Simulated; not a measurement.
**BaZrO3 (001), ZrO2 faces on V(100): work function and capacitance**

Aim: how a film of BaZrO3 (001), ZrO2 faces changes the work function of V(100), and how thick it looks to a field.

Calculated with an electronic-structure code; plane-wave DFT, PBE-D3(BJ), built-in PAW.

## Step 1: The starting structure

The cell holds 10 atoms: 10 V. Cell: a = 4.190 Å, b = 4.190 Å, c = 24.133 Å, α = 90.0°, β = 90.0°, γ = 90.0°. Vacuum lies along c.

## Step 2: The bare metal

The metal alone, strained to the film's lattice, gives the work function from which the change is counted. The dipole correction removes the false field that a one-sided slab makes across the periodic vacuum, so each face gets a flat vacuum level of its own.

Input file input.yaml:

```yaml
crystal:
  lattice:
    - [4.19, 0.0, 0.0]
    - [0.0, 4.19, 0.0]
    - [0.0, 0.0, 24.1331455715]
  atoms:
    - { symbol: V, position: [0.0, 0.0, 0.3729310783] }
    - { symbol: V, position: [0.5, 0.5, 0.3729310783] }
    - { symbol: V, position: [0.0, 0.5, 0.4364655391] }
    - { symbol: V, position: [0.5, 0.0, 0.4364655391] }
    - { symbol: V, position: [0.0, 0.0, 0.5] }
    - { symbol: V, position: [0.5, 0.5, 0.5] }
    - { symbol: V, position: [0.0, 0.5, 0.5635344609] }
    - { symbol: V, position: [0.5, 0.0, 0.5635344609] }
    - { symbol: V, position: [0.0, 0.0, 0.6270689217] }
    - { symbol: V, position: [0.5, 0.5, 0.6270689217] }
kpoints:
  mp_grid: { grid: [8, 8, 1] }
hamiltonian:
  xc: pbe
  dispersion: d3bj
scf:
  occupations: { method: fermi_dirac, width: 0.1 }
  convergence: { dr2_threshold: 1.0e-09 }
efield:
  axis: 3
  dipole_correction: true
  ramp_position: 0.97
  ramp_width: 0.06
relax:
  f_tol: 0.01
  max_steps: 90
  constraints: [{ sites: [0, 1, 2, 3] }]
output:
  write_potential: true
  write_density: true
  volumetric_format: npy
```

Launch:

```sh
> dft run input.yaml --threads 4 --pin off --max-ram 12288MiB --backend cpu --events-out ev --progress --plain --runs-dir out
```

Numbers of over 12 decimals in the logs are rounded to 6 here.

Output:

```text
Engine: dft, aarch64-unknown-linux-gnu
Pseudopotentials: kind: paw
Pseudopotential: V, paw, valence charge 13, recommended cutoff 420 eV (normal), V.paw
Functional definition: PBE
  parameter kappa = 0.804
  parameter beta = 0.066725
  exchange = pbe_x(kappa = kappa, mu = beta*pi^2/3)
  correlation = pbe_c(beta = beta)
Crystal: 10 atoms, lattice volume = 423.684 Å³
Basis set: ecut = 420 eV, 8181 PW (Γ), exchange–correlation on 60×60×324 points (8 copies of the dense FFT grid, shifted against one another)
Bands: 78, of which v1, the nominal top of the filled ones, is band 65 counted from 1 (64 counted from 0)
Symmetry: 16 space group operations
k-points: 15 of 64
Non-local potential: V, projectors of the file, l = 0: 3, l = 1: 2, l = 2: 3, l = 3: 1
PAW form: soft (Blöchl's): semilocal exchange-correlation on the pseudo side does not see the compensation charge
PAW one-centre angular grid: V, 590 points (default); XC on 64 Gauss nodes
Initial density: superposition of atomic densities (neutral atoms: chi_scale 0, normalization atom), corrected by the library's trained network
Initial wavefunctions: pseudopotential atomic-orbital guess
Functional: x = pbe(κ = 0.804, μ = 0.219515), c = pbe(β = 0.066725)
SCF iter   1: F=—  HF=-29123.208854 eV  |F-HF|=—  |Δ(HF+E_count)|=         —  Δρ=7.63e-3  dr2=2.38e-1  ethr=1.77e-3  p=0.000 e·Å  D=2.35e-13 V/Å  ΔV_dip=-0.00 eV  dr2_dipole=7.02e-10  V_vac-E_F(+/−)=3.92/3.92 eV  ⟨swp⟩=9.4  Hψ=4843  notcnv=0
efield: sawtooth ramp at fractional position 0.9700 (set: `efield.ramp_position`, or a place that a band, a saddle search or an elastic batch's reference lends), width 0.0600; the density the first Hamiltonian is built on has a dipole p = 0.000 e·Å; the dipole correction subtracts the counter field D = 2.35e-13 V/Å, which shifts the + side's vacuum level by -0.00 eV against the − side's; the planar-averaged density in the ramp window peaks in size at 2.9e-5 e/Å³
preconditioner: auto → LDOS  [metal: Δε(μ)=0.030 eV  Ē_g=2.444 eV  σ=0.100 eV  W_gap=0.07  n_scr=88 (ndim 8)  ℏωp=12.8 eV  f_vac=0.596  D(μ)=16.49/eV (n_scr^D=140)  β→1.0]
SCF iter   2: F=—  HF=-29123.201750 eV  |F-HF|=—  |Δ(HF+E_count)|=   7.10e-3  Δρ=5.17e-3  dr2=8.18e-2  ethr=1.83e-4  p=0.000 e·Å  D=5.03e-6 V/Å  ΔV_dip=-0.00 eV  dr2_dipole=9.58e-9  V_vac-E_F(+/−)=3.87/3.87 eV  ⟨swp⟩=3.4  Hψ=2828  notcnv=0
SCF iter   3: F=—  HF=-29123.187240 eV  |F-HF|=—  |Δ(HF+E_count)|=   1.45e-2  Δρ=1.34e-3  dr2=1.58e-2  ethr=6.29e-5  p=0.000 e·Å  D=1.63e-6 V/Å  ΔV_dip=-0.00 eV  dr2_dipole=9.84e-12  V_vac-E_F(+/−)=3.88/3.88 eV  ⟨swp⟩=2.1  Hψ=1873  notcnv=0
SCF iter   4: F=—  HF=-29123.187176 eV  |F-HF|=—  |Δ(HF+E_count)|=   6.43e-5  Δρ=4.42e-4  dr2=1.09e-3  ethr=1.21e-5  p=0.000 e·Å  D=7.60e-7 V/Å  ΔV_dip=-0.00 eV  dr2_dipole=1.03e-10  V_vac-E_F(+/−)=3.90/3.90 eV  ⟨swp⟩=2.2  Hψ=1419  notcnv=0
SCF iter   5: F=—  HF=-29123.187092 eV  |F-HF|=—  |Δ(HF+E_count)|=   8.37e-5  Δρ=1.42e-4  dr2=2.04e-4  ethr=8.42e-7  p=0.000 e·Å  D=9.17e-7 V/Å  ΔV_dip=-0.00 eV  dr2_dipole=1.83e-11  V_vac-E_F(+/−)=3.91/3.91 eV  ⟨swp⟩=2.8  Hψ=2019  notcnv=0
SCF iter   6: F=—  HF=-29123.187115 eV  |F-HF|=—  |Δ(HF+E_count)|=   2.24e-5  Δρ=1.59e-4  dr2=1.43e-4  ethr=1.57e-7  p=0.000 e·Å  D=5.37e-7 V/Å  ΔV_dip=-0.00 eV  dr2_dipole=1.40e-11  V_vac-E_F(+/−)=3.93/3.93 eV  ⟨swp⟩=2.5  Hψ=1701  notcnv=0
SCF iter   7: F=—  HF=-29123.187086 eV  |F-HF|=—  |Δ(HF+E_count)|=   2.85e-5  Δρ=3.41e-5  dr2=6.61e-6  ethr=1.10e-7  p=0.000 e·Å  D=2.43e-7 V/Å  ΔV_dip=-0.00 eV  dr2_dipole=1.24e-11  V_vac-E_F(+/−)=3.94/3.94 eV  ⟨swp⟩=2.0  Hψ=1480  notcnv=0
SCF iter   8: F=—  HF=-29123.187088 eV  |F-HF|=—  |Δ(HF+E_count)|=   1.39e-6  Δρ=1.24e-5  dr2=8.52e-7  ethr=5.08e-9  p=0.000 e·Å  D=1.13e-7 V/Å  ΔV_dip=-0.00 eV  dr2_dipole=8.52e-12  V_vac-E_F(+/−)=3.94/3.94 eV  ⟨swp⟩=3.1  Hψ=2308  notcnv=0
SCF iter   9: F=—  HF=-29123.187089 eV  |F-HF|=—  |Δ(HF+E_count)|=   1.03e-6  Δρ=3.35e-6  dr2=4.17e-8  ethr=6.55e-10  p=0.000 e·Å  D=4.27e-8 V/Å  ΔV_dip=-0.00 eV  dr2_dipole=5.14e-13  V_vac-E_F(+/−)=3.94/3.94 eV  ⟨swp⟩=2.3  Hψ=1663  notcnv=0
SCF iter  10: F=—  HF=-29123.187089 eV  |F-HF|=—  |Δ(HF+E_count)|=   9.36e-8  Δρ=1.20e-6  dr2=1.19e-8  ethr=3.21e-11  p=0.000 e·Å  D=8.74e-9 V/Å  ΔV_dip=-0.00 eV  dr2_dipole=2.37e-12  V_vac-E_F(+/−)=3.94/3.94 eV  ⟨swp⟩=3.7  Hψ=2561  notcnv=0
SCF iter  11: F=—  HF=-29123.187089 eV  |F-HF|=—  |Δ(HF+E_count)|=   7.15e-9  Δρ=3.64e-7  dr2=1.13e-9  ethr=9.13e-12  p=0.000 e·Å  D=9.32e-9 V/Å  ΔV_dip=-0.00 eV  dr2_dipole=3.14e-14  V_vac-E_F(+/−)=3.94/3.94 eV  ⟨swp⟩=2.5  Hψ=1836  notcnv=0
SCF iter  12: F=-29123.187089 eV  HF=-29123.187089 eV  |F-HF|=2.47e-10  |Δ(HF+E_count)|=   2.47e-9  Δρ=2.03e-7  dr2=3.63e-10  ethr=1.00e-12  p=0.000 e·Å  D=3.47e-9 V/Å  ΔV_dip=-0.00 eV  dr2_dipole=8.78e-13  V_vac-E_F(+/−)=3.94/3.94 eV  ⟨swp⟩=8.9  Hψ=6683  notcnv=0
SCF 1 converged in 12 iterations: F = -29123.187089 eV  dr2 = 3.63e-10
  greatest PAW one-centre occupation: 1.000 electrons in one spin orbital (limit 2), on the V atom at site 3 (counted from 0), in its partial waves of l = 0
relax step   1: F+E_penalty+E_count = -29123.18708881 eV  Δ(F+E_penalty+E_count) = +0.000e0 eV  max|allowed force component| = 1.133e0 eV/Å  Δτ_max = 0.0000 Å  (12 SCF iters, accepted)
Initial density: handed on by an earlier stage of this run
Initial wavefunctions: those handed on with the density
SCF iter   1: F=—  HF=-29123.880146 eV  |F-HF|=—  |Δ(HF+E_count)|=         —  Δρ=2.69e-2  dr2=1.12e1  ethr=3.10e-3  p=-0.000 e·Å  D=-4.25e-7 V/Å  ΔV_dip=0.00 eV  dr2_dipole=5.09e-1  V_vac-E_F(+/−)=4.00/4.00 eV  ⟨swp⟩=4.7  Hψ=2648  notcnv=0
efield: sawtooth ramp at fractional position 0.9700 (set: `efield.ramp_position`, or a place that a band, a saddle search or an elastic batch's reference lends), width 0.0600; the density the first Hamiltonian is built on has a dipole p = -0.000 e·Å; the dipole correction subtracts the counter field D = -4.25e-7 V/Å, which shifts the + side's vacuum level by +0.00 eV against the − side's; the planar-averaged density in the ramp window peaks in size at 3.6e-6 e/Å³
preconditioner: auto → LDOS  [metal: Δε(μ)=0.008 eV  Ē_g=2.614 eV  σ=0.100 eV  W_gap=0.02  n_scr=88 (ndim 8)  ℏωp=12.8 eV  f_vac=0.600  D(μ)=13.44/eV (n_scr^D=114)  β→1.0]
SCF iter   2: F=—  HF=-29123.748162 eV  |F-HF|=—  |Δ(HF+E_count)|=   1.32e-1  Δρ=2.41e-2  dr2=9.49e0  ethr=3.10e-3  p=0.068 e·Å  D=2.90e-2 V/Å  ΔV_dip=-0.70 eV  dr2_dipole=1.54e0  V_vac-E_F(+/−)=3.27/3.97 eV  ⟨swp⟩=3.7  Hψ=1970  notcnv=0
[...]
SCF iter  11: F=—  HF=-29123.520357 eV  |F-HF|=—  |Δ(HF+E_count)|=   1.93e-8  Δρ=4.91e-7  dr2=2.51e-9  ethr=7.12e-12  p=0.016 e·Å  D=6.73e-3 V/Å  ΔV_dip=-0.16 eV  dr2_dipole=6.21e-10  V_vac-E_F(+/−)=3.77/3.93 eV  ⟨swp⟩=3.4  Hψ=2307  notcnv=0
SCF iter  12: F=-29123.520357 eV  HF=-29123.520357 eV  |F-HF|=4.66e-10  |Δ(HF+E_count)|=   5.52e-9  Δρ=2.68e-7  dr2=3.90e-10  ethr=1.00e-12  p=0.016 e·Å  D=6.72e-3 V/Å  ΔV_dip=-0.16 eV  dr2_dipole=1.47e-11  V_vac-E_F(+/−)=3.77/3.93 eV  ⟨swp⟩=9.1  Hψ=6792  notcnv=0
SCF 3 converged in 12 iterations: F = -29123.520357 eV  dr2 = 3.90e-10
relax step   3: F+E_penalty+E_count = -29123.52035734 eV  Δ(F+E_penalty+E_count) = -5.272e-2 eV  max|allowed force component| = 1.040e-1 eV/Å  Δτ_max = 0.1314 Å  (12 SCF iters, accepted)
[...]
relax step   4: F+E_penalty+E_count = -29123.52200548 eV  Δ(F+E_penalty+E_count) = -1.648e-3 eV  max|allowed force component| = 1.052e-2 eV/Å  Δτ_max = 0.0157 Å  (10 SCF iters, accepted)
SCF iter   1: F=—  HF=-29123.522267 eV  |F-HF|=—  |Δ(HF+E_count)|=         —  Δρ=3.83e-4  dr2=4.84e-3  ethr=1.10e-5  p=0.015 e·Å  D=6.32e-3 V/Å  ΔV_dip=-0.15 eV  dr2_dipole=9.31e-4  V_vac-E_F(+/−)=3.78/3.93 eV  ⟨swp⟩=1.9  Hψ=1524  notcnv=0
efield: sawtooth ramp at fractional position 0.9700 (set: `efield.ramp_position`, or a place that a band, a saddle search or an elastic batch's reference lends), width 0.0600; the density the first Hamiltonian is built on has a dipole p = 0.015 e·Å; the dipole correction subtracts the counter field D = 6.32e-3 V/Å, which shifts the + side's vacuum level by -0.15 eV against the − side's; the planar-averaged density in the ramp window peaks in size at 3.4e-6 e/Å³
preconditioner: auto → LDOS  [metal: Δε(μ)=0.028 eV  Ē_g=2.564 eV  σ=0.100 eV  W_gap=0.07  n_scr=88 (ndim 8)  ℏωp=12.8 eV  f_vac=0.605  D(μ)=13.76/eV (n_scr^D=114)  β→1.0]
SCF iter   2: F=—  HF=-29123.522152 eV  |F-HF|=—  |Δ(HF+E_count)|=   1.15e-4  Δρ=2.00e-4  dr2=6.63e-4  ethr=3.72e-6  p=0.015 e·Å  D=6.26e-3 V/Å  ΔV_dip=-0.15 eV  dr2_dipole=3.45e-7  V_vac-E_F(+/−)=3.78/3.93 eV  ⟨swp⟩=1.0  Hψ=1350  notcnv=0
SCF iter   3: F=—  HF=-29123.522150 eV  |F-HF|=—  |Δ(HF+E_count)|=   1.81e-6  Δρ=8.70e-5  dr2=7.96e-5  ethr=5.10e-7  p=0.015 e·Å  D=6.31e-3 V/Å  ΔV_dip=-0.15 eV  dr2_dipole=2.96e-6  V_vac-E_F(+/−)=3.78/3.93 eV  ⟨swp⟩=1.9  Hψ=1361  notcnv=0
SCF iter   4: F=—  HF=-29123.521870 eV  |F-HF|=—  |Δ(HF+E_count)|=   2.80e-4  Δρ=2.47e-5  dr2=3.82e-6  ethr=6.12e-8  p=0.015 e·Å  D=6.32e-3 V/Å  ΔV_dip=-0.15 eV  dr2_dipole=1.71e-8  V_vac-E_F(+/−)=3.78/3.93 eV  ⟨swp⟩=2.1  Hψ=1463  notcnv=0
SCF iter   5: F=—  HF=-29123.522022 eV  |F-HF|=—  |Δ(HF+E_count)|=   1.51e-4  Δρ=2.78e-6  dr2=1.02e-7  ethr=2.94e-9  p=0.015 e·Å  D=6.33e-3 V/Å  ΔV_dip=-0.15 eV  dr2_dipole=1.27e-12  V_vac-E_F(+/−)=3.78/3.93 eV  ⟨swp⟩=2.8  Hψ=1770  notcnv=0
SCF iter   6: F=—  HF=-29123.522022 eV  |F-HF|=—  |Δ(HF+E_count)|=   2.51e-7  Δρ=1.77e-6  dr2=3.26e-8  ethr=7.88e-11  p=0.015 e·Å  D=6.34e-3 V/Å  ΔV_dip=-0.15 eV  dr2_dipole=1.10e-10  V_vac-E_F(+/−)=3.78/3.93 eV  ⟨swp⟩=2.9  Hψ=1750  notcnv=0
SCF iter   7: F=—  HF=-29123.522022 eV  |F-HF|=—  |Δ(HF+E_count)|=   5.02e-8  Δρ=7.76e-7  dr2=7.45e-9  ethr=2.51e-11  p=0.015 e·Å  D=6.35e-3 V/Å  ΔV_dip=-0.15 eV  dr2_dipole=3.20e-9  V_vac-E_F(+/−)=3.78/3.93 eV  ⟨swp⟩=2.4  Hψ=1570  notcnv=0
SCF iter   8: F=-29123.522022 eV  HF=-29123.522022 eV  |F-HF|=7.33e-9  |Δ(HF+E_count)|=   1.59e-9  Δρ=2.75e-7  dr2=6.62e-10  ethr=1.00e-12  p=0.015 e·Å  D=6.36e-3 V/Å  ΔV_dip=-0.15 eV  dr2_dipole=8.67e-11  V_vac-E_F(+/−)=3.78/3.93 eV  ⟨swp⟩=6.8  Hψ=7532  notcnv=0
SCF 5 converged in 8 iterations: F = -29123.522022 eV  dr2 = 6.62e-10
relax step   5: F+E_penalty+E_count = -29123.52202188 eV  Δ(F+E_penalty+E_count) = -1.640e-5 eV  max|allowed force component| = 1.963e-3 eV/Å  Δτ_max = 0.0016 Å  (8 SCF iters, accepted)
NSCF: frozen V_eff on 15 k-points
the band table was solved once a step of the walk had ended and its energy, with any forces and stress, was formed, with the checks that follow a solve (5241 applications of the Hamiltonian). They found nothing against the state; the energy, forces and stress were not computed again (output.eigenvalues in the input reference)
WARN: The output density's exchange-correlation potential varies sharply where the density is thin. Do not read a vacuum level from v_tot or v_xc, or from such a field of the output density. On a cell that repeats whose density bears no net charge and no dipole along the vacuum's axis use v_es (v_loc + v_h of the components); under efield.dipole_correction with no amplitude use v_es + v_field, which holds any externa [...]
SCF converged after 8 iterations
Free energy (F): -29123.522022 eV
Harris-Foulkes:  -29123.522022 eV  (|F-HF|=7.33e-9)
Internal energy: -29123.056763 eV  (E = F + TS)
E sigma→0 (E₀):  -29123.289392 eV
Entropy (-TS):   -0.465259 eV (-46.526 meV/atom)
Fermi energy:    2.834984 eV
Dipole field:    D = 0.006368 V/Å  (p = 0.014909 e·Å, saw-weighted, corrected)
Work function:   Φ+ = 3.7767 eV   Φ− = 3.9303 eV
Levels:          The Fermi level and band energies are counted from a zero that moves with the ramp; work functions are not
--- Per-component energies (eV) ---
  E_band       = -3251.299839
  E_kinetic    = 3355.529387
  E_local      = -180248.576917  (includes V_loc(G=0)·N_el)
  E_nonlocal   = -446.968158
  E_hartree    = 88858.159448
  E_xc         = -1297.686955
  E_vxc        = -1644.483098  (∫ρ·V_xc dr)
  E_paw        = -11130.888271  (= ΣΔE_a)
  E_vpaw       = -1983.193751  (= ΣTr[D̂ρ^β])
  E_aug_tail   = 0.002679  (compensation charges beyond the density's cutoff)
  E_efield     = 0.000047  (sawtooth field / dipole correction)
  E_vefield    = 0.077666  (∫n·V_field dr)
  E_ewald      = 71792.177422
  E_disp       = -4.805446  (pairwise vdW)
  E_smearing   = -0.465259  (= −TS)
  E_closure    = 0.000000  (closes the sum)
  Σ components = -29123.522022   (vs F -29123.522022, Δ=0.00e0)
--- Forces (eV/Å), atoms counted from 1 ---
  atom   1  V      0.00000000     0.00000000     1.17850086
  atom   2  V      0.00000000     0.00000000     1.17850086
  atom   3  V     -0.00000000     0.00000000    -1.17647763
  atom   4  V     -0.00000000     0.00000000    -1.17647763
  atom   5  V     -0.00000000    -0.00000000    -0.00009621
  atom   6  V     -0.00000000    -0.00000000    -0.00009621
  atom   7  V     -0.00000000    -0.00000000    -0.00196273
  atom   8  V     -0.00000000    -0.00000000    -0.00196273
  atom   9  V      0.00000000    -0.00000000     0.00003552
  atom  10  V      0.00000000    -0.00000000     0.00003552
  max |Σ_I F_I| component: 3.77e-7 eV/Å
--- Band table (eV; the first three rows and the last of 15) ---
  k-point 0: bands = [... 61 lower, 2.8025, 2.8817, 3.0604, 3.0604, 3.1331, 3.2031, 3.2031, 3.5550, ... 9 higher]
  k-point 1: bands = [... 61 lower, 2.6815, 2.7888, 2.9304, 2.9862, 3.0735, 3.1438, 3.2643, 3.3546, ... 9 higher]
  k-point 2: bands = [... 61 lower, 2.2734, 2.5680, 2.6026, 2.8289, 3.0487, 3.0946, 3.2634, 3.2674, ... 9 higher]
  k-point 14: bands = [... 61 lower, 2.4816, 2.5784, 2.5784, 2.5810, 2.5810, 3.2396, 3.2396, 3.5081, ... 9 higher]
--- Relaxed structure (5 steps of the walk, 5 accepted, 0 SCFs on fresh bases) ---
  F+E_penalty+E_count = -29123.52202188 eV   max|allowed force component| = 1.963e-3 eV/Å
  atoms:
    - { symbol: V, position: [0.0, 0.0, 0.372931] }
    - { symbol: V, position: [0.5, 0.5, 0.372931] }
    - { symbol: V, position: [0.0, 0.5, 0.436466] }
    - { symbol: V, position: [0.5, 0.0, 0.436466] }
    - { symbol: V, position: [-3.08331423480361e-18, 0, 0.497245] }
    - { symbol: V, position: [0.5, 0.5, 0.497245] }
    - { symbol: V, position: [-4.101070699452371e-18, 0.5, 0.559870] }
    - { symbol: V, position: [0.5, 0, 0.559870] }
    - { symbol: V, position: [-1.4541560672241793e-17, 0, 0.614074] }
    - { symbol: V, position: [0.5, 0.5, 0.614074] }
```

Run time: 78 s. Hardware: 4 threads of Arm Neoverse V1, shared host; peak memory 1.1 GiB; 5.1 min of CPU time.

This run has no spin polarisation, although V can carry a moment.

Relaxation path:

```
step  energy less that of the first step (eV)  largest force component (eV/Å)
   1                                   0.0000                          1.1330
   2                                  -0.2805                          0.5105
   3                                  -0.3333                          0.1040
   4                                  -0.3349                          0.0105
   5                                  -0.3349                          0.0020
```

The run keeps the 16 symmetry operations that it works with, so distortions that break them were not tested.

The atoms that moved most (Å):

```csv
atom,dx,dy,dz,length
V10,0.000,0.000,-0.314,0.314
V9,0.000,0.000,-0.314,0.314
V7,0.000,0.000,-0.088,0.088
V8,0.000,0.000,-0.088,0.088
V5,0.000,0.000,-0.066,0.066
V6,0.000,0.000,-0.066,0.066
```

Final coordinates:

```cif
data_structure
_symmetry_space_group_name_H-M 'P 1'
_symmetry_Int_Tables_number 1
_cell_length_a 4.1900
_cell_length_b 4.1900
_cell_length_c 24.1331
_cell_angle_alpha 90.000
_cell_angle_beta 90.000
_cell_angle_gamma 90.000
_cell_volume 423.68
loop_
_atom_site_label
_atom_site_type_symbol
_atom_site_fract_x
_atom_site_fract_y
_atom_site_fract_z
_atom_site_occupancy
V1 V 0.00000 0.00000 0.37293 1
V2 V 0.50000 0.50000 0.37293 1
V3 V 0.00000 0.50000 0.43647 1
V4 V 0.50000 0.00000 0.43647 1
V5 V 0.00000 0.00000 0.49724 1
V6 V 0.50000 0.50000 0.49724 1
V7 V 0.00000 0.50000 0.55987 1
V8 V 0.50000 0.00000 0.55987 1
V9 V 0.00000 0.00000 0.61407 1
V10 V 0.50000 0.50000 0.61407 1
```

This step gave:

```yaml
energy_at_zero_smearing: -29123.2894 eV
work_function_upper_face: 3.777 eV
work_function_lower_face: 3.930 eV
dipole_along_the_normal: 0.01491 e·Å
step_between_the_vacuum_levels: -0.1536 eV
```

Running mean over 1.533 and then 4.19 Å of the planar mean; the ramp of the sawtooth is left out. Electron's electrostatic potential energy less the Fermi level against z:

| z (Å) | electron's electrostatic potential energy less the Fermi level (eV) |
| --- | --- |
| 3 | 3.93 |
| 4 | 3.92 |
| 5 | 3.83 |
| 6 | 3.13 |
| 7 | 0.868 |
| 8 | -1.99 |
| 9 | -4.85 |
| 10 | -7.33 |
| 11 | -8.26 |
| 12 | -8.52 |
| 13 | -8.71 |
| 14 | -7.42 |
| 15 | -4.86 |
| 16 | -1.88 |
| 17 | 1.26 |
| 18 | 3.24 |
| 19 | 3.71 |
| 20 | 3.77 |
| 21 | 3.78 |

The relaxation took 5 steps and lowered the energy by 0.33 eV; the largest force on the free atoms ends at 0.0020 eV/Å.

The work function of the upper face is 3.78 eV.

(Part 1 of 5 ends here.)

[Logs are printed without paths, hosts, clocks, repeated set-up lines and the standing remarks that a program may print on its own settings, such as how far it seeks lower states.]

[Hosts, paths, dates, database ids (printed as entryN), source tags and the programs' standing remarks are cut or masked in the printed files.]

[Maps of the electrostatic potential energy from the program leave out the sawtooth potential of an applied field or a dipole correction, so their vacuum need not be flat; planar profiles and work functions include it.]
